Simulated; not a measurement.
# SnTeSe monolayer, Janus: optical mode 2 E against strain, fitted and tested on a withheld row

System: SnTeSe monolayer, Janus, 1 Sn, 1 Se and 1 Te in the cell. From the study “SnTeSe monolayer, Janus: modes against biaxial strain in the plane of the sheet”.

Method: DFT PBE, scalar-relativistic, plane waves, PAW; PAW set soft_1. Settings shared by all rows: cutoff 420 eV. These are harmonic frequencies at zero temperature: anharmonic shifts, linewidths and thermal expansion are left out. Spin-orbit coupling is left out, which can matter for the heavy elements here. The starting cell was built on a prototype and not taken from a measurement. Only the zone centre was solved, so an instability at another wavevector cannot show here.

Optical modes are counted from below at rest and tracked from member to member by their patterns, and modes that stay within 0.3 cm⁻¹ of each other stand once; labels, where given, are those at rest; the cell is clamped and the atoms are relaxed; all runs use 12×12×1 k points and Methfessel-Paxton smearing of 0.2 eV.

Results; the value marked ? is withheld:

```
strain (%)  optical mode 2 E (cm⁻¹)
        -3                        ?
        -2                   123.84
        -1                   119.55
         0                   115.26
         1                   111.35
         2                   108.14
         3                   105.57
         4                   103.26
         5                   100.27
```

Q: What optical mode 2 E should the row at strain = -3 % hold? Fit a suitable law to the other rows.

**Law.** A mode that keeps its pattern shifts smoothly with strain, linearly at first; a cubic holds the slope and its change. In symbols, ω = c0 + c1 x + c2 x² + c3 x³, x in %, with optical mode 2 E in cm⁻¹.

**Fit.** Least squares on 8 rows gives c0 = 115.156, c1 = -3.8447, c2 = 0.25742 and c3 = -0.015354.

```
strain (%)  computed      fit  computed − fit
        -2    123.84  123.998          -0.158
        -1    119.55  119.273           0.277
         0    115.26  115.156           0.104
         1    111.35  111.553          -0.203
         2    108.14  108.373          -0.233
         3    105.57  105.524           0.046
         4    103.26  102.913           0.347
         5    100.27  100.449          -0.179
```

At zero strain the mode shifts by -3.84 cm⁻¹, or -3.34 %, for each percent of strain.

**Prediction.** At strain = -3 % the law predicts 129.421 cm⁻¹. The computed value is 127.75 cm⁻¹, 1.671 below the prediction (1.3 % of it). The row lies beyond the fitted rows, so this is an extrapolation. The miss is 7.9 times the rms residual of the fit, 0.213.

So the prediction fails: the law follows the fitted rows but not this one.

Measured cost of this study's runs, whether or not they are used above (PBE, SnTeSe, 3 atoms, cutoff 420 eV), all on 8 threads of AMD EPYC 7B13 (Zen 3), shared host:

| run | k-mesh | runs | wall time |
| --- | --- | --- | --- |
| cell relaxation | 6×6×1 | 1 | 9.4 s |
| cell relaxation | 12×12×1 | 2 | 17 s each |
| DFPT phonons | 12×12×1 | 9 | 38 to 44 s each |
| relaxation of atoms | 12×12×1 | 8 | 11 to 14 s each |

[Logs are printed without paths, hosts, clocks, repeated set-up lines and the standing remarks that a program may print on its own settings, such as how far it seeks lower states.]

[Hosts, paths, dates, database ids (printed as entryN), source tags and the programs' standing remarks are cut or masked in the printed files.]
